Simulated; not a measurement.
## ZrGe2As4 monolayer in a perpendicular field

Aim: how the ZrGe2As4 monolayer screens a field along its normal, and what the field does to its bands. A positive field points along +c.

Program: an electronic-structure code. Level of theory: plane-wave DFT, PBE-D3(BJ), built-in PAW. Results are calculated unless marked as measured.

Most raw output is cut from this account.

### 1. Starting point

The cell holds 7 atoms: 4 As, 2 Ge and 1 Zr. Cell: a = 3.730 Å, b = 3.730 Å, c = 50.570 Å, α = 90.0°, β = 90.0°, γ = 120.0°. Vacuum lies along c.

### 2. Relaxation

The starting cell is a guess, so the in-plane lattice and the atoms are relaxed first, with the slab cut off from its images along the normal.

input.yaml reads:

```yaml
crystal:
  lattice:
    - [3.73, 0.0, 0.0]
    - [-1.865, 3.2302747561, 0.0]
    - [0.0, 0.0, 50.5703425596]
  atoms:
    - { symbol: As, position: [0.0, 0.0, 0.4033984934] }
    - { symbol: Ge, position: [0.3333333333, 0.6666666667, 0.4204638049] }
    - { symbol: As, position: [0.3333333333, 0.6666666667, 0.4663404963] }
    - { symbol: Zr, position: [0.0, 0.0, 0.5] }
    - { symbol: As, position: [0.3333333333, 0.6666666667, 0.5336595037] }
    - { symbol: Ge, position: [0.3333333333, 0.6666666667, 0.5795361951] }
    - { symbol: As, position: [0.0, 0.0, 0.5966015066] }
  periodic: [true, true, false]
kpoints:
  mp_grid: { grid: [12, 12, 1] }
hamiltonian:
  xc: pbe
  dispersion: d3bj
scf:
  occupations: { method: fermi_dirac, width: 0.05 }
  convergence: { dr2_threshold: 1.0e-09 }
relax:
  f_tol: 0.004
  max_steps: 90
  cell: {}
output:
  write_potential: true
  write_density: true
  volumetric_format: npy
```

Run with:

```sh
> dft run input.yaml --threads 4 --pin off --max-ram 6144MiB --backend cpu --events-out ev --progress --plain --runs-dir out
```

The job ended after 75 s (4 threads of AMD EPYC 9R14 (Zen 4), shared host; peak memory 1.5 GiB; 4.9 min of CPU time).

Step by step:

```tsv
step	energy less that of the first step (eV)	largest force component (eV/Å)	volume (Å³)
1	0.0000	2.8008	609.32
2	-0.9065	0.9190	607.92
3	-1.0654	0.0868	626.05
4	-1.0767	0.0611	636.52
5	-1.0773	0.0045	638.51
6	-1.0773	0.0007	638.47
7*	-1.0787	0.0008	638.47
```

Relaxation steps marked * repeat the geometry before them on a plane-wave basis chosen anew for their cell, so energy and pressure can jump there.

Forces are held to the 12 operations that the run works with; a distortion that breaks them can't arise in this run.

```tsv
cell as run	before	after	change
a (Å)	3.730	3.818	+2.4 %
b (Å)	3.730	3.818	+2.4 %
```

The atoms that moved most (Å, along periodic axes as changes of fractional coordinates times the final cell, across vacuum about the mean position):

```tsv
atom	dx	dy	dz	length
As7	0.000	0.000	0.216	0.216
As1	0.000	0.000	-0.216	0.216
As3	0.000	0.000	0.146	0.146
As5	0.000	0.000	-0.146	0.146
Ge2	0.000	0.000	0.046	0.046
Ge6	0.000	0.000	-0.046	0.046
```

The relaxed structure:

```cif
data_structure
_symmetry_space_group_name_H-M 'P 1'
_symmetry_Int_Tables_number 1
_cell_length_a 3.8182
_cell_length_b 3.8182
_cell_length_c 50.5703
_cell_angle_alpha 90.000
_cell_angle_beta 90.000
_cell_angle_gamma 120.000
_cell_volume 638.47
loop_
_atom_site_label
_atom_site_type_symbol
_atom_site_fract_x
_atom_site_fract_y
_atom_site_fract_z
_atom_site_occupancy
As1 As 0.00000 0.00000 0.39913 1
Ge2 Ge 0.33333 0.66667 0.42137 1
As3 As 0.33333 0.66667 0.46923 1
Zr4 Zr 0.00000 0.00000 0.50000 1
As5 As 0.33333 0.66667 0.53077 1
Ge6 Ge 0.33333 0.66667 0.57863 1
As7 As 0.00000 0.00000 0.60087 1
```

Numbers from this step:

```yaml
energy_at_zero_smearing: -32202.1510 eV
```

The lattice constant a goes from 3.730 to 3.818 Å.

### 3. Single point, field 0

A sawtooth potential applies the field, turning back in the middle of the vacuum. With the dipole correction the typed value is the field outside the slab. The induced dipole is small, so the SCF threshold is tight.

The cell differs from the one that the last finished run ended in (c 50.570 → 28.202 Å).

input.yaml reads:

```yaml
crystal:
  lattice:
    - [3.8181822928, 0.0, 0.0]
    - [-1.9090911464, 3.3066428619, 0.0]
    - [0.0, 0.0, 28.2021379302]
  atoms:
    - { symbol: As, position: [0.0, 0.0, 0.3191247423] }
    - { symbol: Ge, position: [0.3333333333, 0.6666666667, 0.3590102026] }
    - { symbol: As, position: [0.3333333333, 0.6666666667, 0.4448325555] }
    - { symbol: Zr, position: [0.0, 0.0, 0.5] }
    - { symbol: As, position: [0.3333333333, 0.6666666667, 0.5551674445] }
    - { symbol: Ge, position: [0.3333333333, 0.6666666667, 0.6409897974] }
    - { symbol: As, position: [0.0, 0.0, 0.6808752577] }
kpoints:
  mp_grid: { grid: [12, 12, 1] }
  band_path:
    path: [[0, 0, 0], [0.5, 0, 0], [0.33333333, 0.33333333, 0], [0, 0, 0]]
    npoints: 16
hamiltonian:
  xc: pbe
  dispersion: d3bj
scf:
  occupations: { method: fermi_dirac, width: 0.02585 }
  convergence: { dr2_threshold: 1.0e-10 }
efield:
  axis: 3
  dipole_correction: true
  ramp_position: 0.97
  ramp_width: 0.06
  amplitude: 0
output:
  dos: { projected: true, e_range: [-6, 5] }
  write_potential: true
  write_density: true
  volumetric_format: npy
  elf: true
```

Wall time 14 s (4 threads); peak memory 1.3 GiB; 56 s of CPU time.

Numbers from this step:

```
energy at zero smearing   : -32202.1532 eV
work function, upper face : 5.066 eV
dipole along the normal   : -1.99e-6 e·Å
```

Running mean over a fixed 2.8 Å (it still follows the layers) of the planar mean; the ramp of the sawtooth is left out. Table of electron's electrostatic potential energy less the Fermi level by z:

z (Å), electron's electrostatic potential energy less the Fermi level (eV) and a bar from the least value:
```
        4       5.07 ##############################
        5       5.06 ##############################
        6       5.01 ##############################
        7       4.15 ############################
        8       1.52 #####################
        9      -2.65 ##########
       10      -3.38 ########
       11      -2.01 ############
       12      -0.58 ###############
       13      -4.57 #####
       14      -6.48 
       15      -5.34 ###
       16      -0.89 ###############
       17      -1.48 #############
       18      -3.10 #########
       19      -3.26 ########
       20       0.69 ###################
       21       3.69 ##########################
       22       4.96 ##############################
       23       5.06 ##############################
       24       5.07 ##############################
       25       5.07 ##############################
```

The density of states has structure finer than the step of the table below, so its rows give means over 0.2 eV, whole bins alone (the curve runs from -6 to 1.99 eV). Peaks (eV: height): -4.04: 10.7, -3.52: 9.30, -2.83: 7.88, -1.67: 11.8, -0.95: 10.7, -0.82: 13.8, 1.64: 8.90.

Density of states against energy, zero at the Fermi level; means over each step:

```tsv
energy (eV)	density of states (states/eV a cell)
-5.8	0.599
-5.6	0.711
-5.4	0.599
-5.2	0
-5.0	0
-4.8	0
-4.6	0
-4.4	0.0102
-4.2	2.78
-4.0	5.33
-3.8	3.04
-3.6	5.44
-3.4	4.14
-3.2	2.56
-3.0	4.54
-2.8	4.66
-2.6	4.01
-2.4	4.62
-2.2	4.55
-2.0	5.33
-1.8	6.70
-1.6	7.35
-1.4	3.88
-1.2	4.33
-1.0	6.70
-0.8	8.04
-0.6	6.33
-0.4	2.78
-0.2	1.48
0.0	0.843
0.2	1.20
0.4	2.13
0.6	2.90
0.8	2.60
1.0	0.895
1.2	0.219
1.4	1.30
1.6	4.74
1.8	2.79
```

Projected DOS per atom over height of the atomic layer and energy from the Fermi level. Layers: As Ge As Zr As Ge As from below.

Ten even steps from '_' (0.00 states/eV) to '@' (1.79 states/eV), each cell a mean:
```
--::..--..::--
::..__::__..::
______..______
..____@@____..
______##______
______::______
____==--==____
==..@@%%@@..==
++..++++++..++
++::======::++
%%--++==++--%%
==----------==
----::--::----
----======----
::::::::::::::
----==--==----
--==--::--==--
______________
______________
______________
______________
______________
```
Columns: height of the atomic layer (Å) from 9 to 19.2 (not evenly spaced); rows upwards: energy from the Fermi level (eV) from -5.96 to 1.96.

The electronic bands at the labelled points (eV, zero at the Fermi level):

```tsv
point	band 47	band 48	band 49	band 50	band 51	band 52	band 53	band 54
Γ	-0.52	-0.52	0.07	0.07	0.67	1.22	1.70	3.07
halfway	-1.20	-0.83	-0.68	-0.66	0.52	1.81	1.85	2.76
M	-1.61	-1.35	-1.21	-0.08	-0.04	1.42	1.46	2.48
halfway	-1.75	-1.56	-1.04	-0.69	0.60	1.72	2.42	2.83
K	-2.25	-2.10	-1.25	-0.44	1.31	1.40	2.24	2.57
halfway	-1.47	-0.94	-0.77	-0.68	0.57	2.26	2.92	3.07
Γ	-0.52	-0.52	0.07	0.07	0.67	1.22	1.70	3.07
```

ELF in the ca plane at fractional y = 0.667, with atoms of Ge and As within 0.2 Å of it. It is the smooth field of the valence electrons, not physical close to the nuclei.

Ten even steps from '0' (0.00) to '9' (0.74), each cell a mean:
```
00000000000000024788777652112355321113554211
00000000000000135898776531000122112211221000
00000000000000024688777753112466421114664211
00000000000000001345678765446899851148998644
00000000000000000012465444678888973379888876
00000000000000000001343103698534774367435896
00000000000000000001342001698422664366224896
00000000000000000001344113698645774378546896
00000000000000000123466545577889973379988776
00000000000000012456678765335799841148998533
```
Columns run along c (16.0 Å, from fractional 0.06 to 0.62 of the cell), rows up along a (3.8 Å). Atoms in or near the plane, at fractional coordinates: Ge at (0.36, 0.33), As at (0.44, 0.33), As at (0.56, 0.33).

Electrostatic potential energy in the ca plane at fractional y = 0.667, with atoms of Ge and As within 0.2 Å of it. With pseudopotentials it is smooth inside the atoms' cores, unlike the true potential.

Values in eV, 6 rows by 16 columns, each cell a mean:
```
  6   6   5   0   0   4   5   4  -3  -3   4   5   4   0   0   6
  6   6   6   1   0   3   5   3  -2  -2   3   5   3   0   1   6
  6   6   6   3  -8  -9  -1  -9  -1  -1  -9  -1  -9  -8   3   6
  6   6   6   3 -25 -26  -8   2  -5  -6   2  -8 -27 -24   3   6
  6   6   6   3 -21 -23  -7  -4  -4  -5  -3  -7 -24 -21   3   6
  6   6   6   3  -4  -3   2  -5  -1  -1  -5   2  -4  -3   3   6
```
Columns run along c (16.0 Å, from fractional 0.19 to 0.76 of the cell; values clipped at the 3rd and 97th percentile), rows up along a (3.8 Å). Atoms in or near the plane, at fractional coordinates: Ge at (0.36, 0.33), As at (0.44, 0.33), As at (0.56, 0.33), Ge at (0.64, 0.33).

Valence density in the ca plane at fractional y = 0.667, with atoms of Ge and As within 0.2 Å of it. It is the smooth field of the valence electrons, not physical close to the nuclei.

Ten steps, logarithmic in the rise over the least value, from '0' (0 e/Å³) to '9' (39 e/Å³), each cell a mean:
```
00000000001110000000000011000000000001110000
00000000011110000000000111000000000001110000
00000000001110000000000000000000000001100000
00000000000111100001111000111110000111100000
00000000000122211112321100123321112221100000
00000000000147631126762101147742125762100000
00000000000259942137973101258852127983100000
00000000000136631125752101146641124652100000
00000000000112211112221100122211111221100000
00000000000111000001111000111100000111100000
```
Columns run along c (16.0 Å, from fractional 0.19 to 0.76 of the cell), rows up along a (3.8 Å). Atoms in or near the plane, at fractional coordinates: Ge at (0.36, 0.33), As at (0.44, 0.33), As at (0.56, 0.33), Ge at (0.64, 0.33).

The work function of the upper face is 5.07 eV.

### 4. Atoms held, field 0.1 V/Å

input.yaml: that of step 3 with these lines changed.

```diff
@@ -29,5 +29,4 @@
   ramp_width: 0.06
-  amplitude: 0
+  amplitude: 0.1
 output:
-  dos: { projected: true, e_range: [-6, 5] }
   write_potential: true
@@ -35,2 +34 @@
   volumetric_format: npy
-  elf: true
```

Run time: 15 s. Hardware: 4 threads; peak memory 1.2 GiB; 56 s of CPU time.

The dipole is 0.0864 e·Å.

### 5. Atoms held, field -0.1 V/Å

input.yaml: that of step 4 with these lines changed.

```diff
@@ -29,3 +29,3 @@
   ramp_width: 0.06
-  amplitude: 0.1
+  amplitude: -0.1
 output:
```

Elapsed: 14 s, on 4 threads; peak memory 1.1 GiB.

The dipole is -0.0864 e·Å.

### 6. Response, atoms held

This step: plane-wave DFT, PBE-D3(BJ), built-in PAW; response to a field along the normal, atoms held.

The dipoles give the slope, and the difference of two potentials shows where the field is screened.

This step gave:

```
equivalent conductor thickness p/(ε₀AE) : 12.38 Å
distance between the outer atoms        : 10.20 Å
```

The dipole of the cell by applied field:

```tsv
applied field (V/Å)	dipole of the cell (e·Å)
-0.1000	-0.0864
0.0000	-2.0e-6
0.1000	0.0864
```

Local field over the applied field, running mean. From the potentials at -0.1 and 0.1 V/Å; running mean over 2.5 Å. Table of local field over applied field by z:

```tsv
z (Å)	local field over applied field
4.5	0.998
5.0	0.993
5.5	0.982
6.0	0.952
6.5	0.885
7.0	0.763
7.5	0.598
8.0	0.420
8.5	0.248
9.0	0.114
9.5	0.0538
10.0	0.0420
10.5	0.0424
11.0	0.0534
11.5	0.0580
12.0	0.0373
12.5	0.0214
13.0	0.0263
13.5	0.0259
14.0	0.0180
14.5	0.0222
15.0	0.0281
15.5	0.0222
16.0	0.0279
16.5	0.0520
17.0	0.0579
17.5	0.0456
18.0	0.0411
18.5	0.0461
19.0	0.0806
19.5	0.186
20.0	0.348
20.5	0.526
21.0	0.700
21.5	0.843
22.0	0.931
22.5	0.973
23.0	0.990
23.5	0.996
24.0	0.999
```

The induced electron density oscillates, so the rows of the table below give means over windows of 1 Å about each position, cut where the curve ends. Its maxima inside the range that stand out by 2 % of the span (Å: e/Å³ per V/Å): 7.9: 0.00349, 11.2: 6.2e-4, 12.5: 6.5e-4, 14.7: 0.00106, 16.3: 1.9e-4, 17.9: 0.0013. Its minima: 10.3: -0.0013, 11.9: -1.9e-4, 13.5: -0.00106, 15.7: -6.5e-4, 17.0: -6.2e-4, 20.3: -0.00349.

Electrons, planar mean, per unit field. The induced electron density by z; means over each step:

```tsv
z (Å)	induced electron density (e/Å³ per V/Å)
5	3.6e-5
6	2.7e-4
7	0.00150
8	0.00292
9	8.4e-4
10	-5.3e-4
11	2.0e-4
12	1.6e-4
13	4.2e-5
14	-2.0e-4
15	2.9e-4
16	-2.6e-4
17	-3.5e-4
18	7.3e-4
19	-6.7e-4
20	-0.00256
21	-0.00197
22	-4.0e-4
23	-5.5e-5
24	-8.5e-6
```

By hand: between -0.1 and 0.1 V/Å the dipole changes by 0.1727 e·Å, a slope of 0.8636 e·Å²/V. A perfect conductor of thickness t has p = ε₀AEt, so t = 180.95 × 0.8636 / 12.625 = 12.38 Å (e/ε₀ = 180.95 V·Å, A in Å²).

The induced dipole is that of a conductor 12.38 Å thick.

### 7. Outcome

| Item | Value |
| --- | --- |
| gap without field | none |
| work function, upper face | 5.07 eV |
| equivalent conductor thickness, atoms held | 12.4 Å |

In words: The induced dipole equals that of a perfect conductor 12.38 Å thick, while the outer atoms lie 10.20 Å apart. There is no gap over 0.03 eV, with or without the field. The main runs have no spin polarisation; a magnetic state could lie lower and would change these results. Spin-orbit coupling is left out. The outer anions sit over the metal atoms, one of several polytypes of such layers and not the lowest for every compound.

[Logs are printed without paths, hosts, clocks, repeated set-up lines and the standing remarks that a program may print on its own settings, such as how far it seeks lower states.]

[Hosts, paths, dates, database ids (printed as entryN), source tags and the programs' standing remarks are cut or masked in the printed files.]

[Maps of the electrostatic potential energy from the program leave out the sawtooth potential of an applied field or a dipole correction, so their vacuum need not be flat; planar profiles and work functions include it.]

[The density of states shown here was stored with 400 of the rows of the run's finer table, so its peaks can read low, often by over a quarter, or be missed, and its means over a window can be off by a tenth or more.]
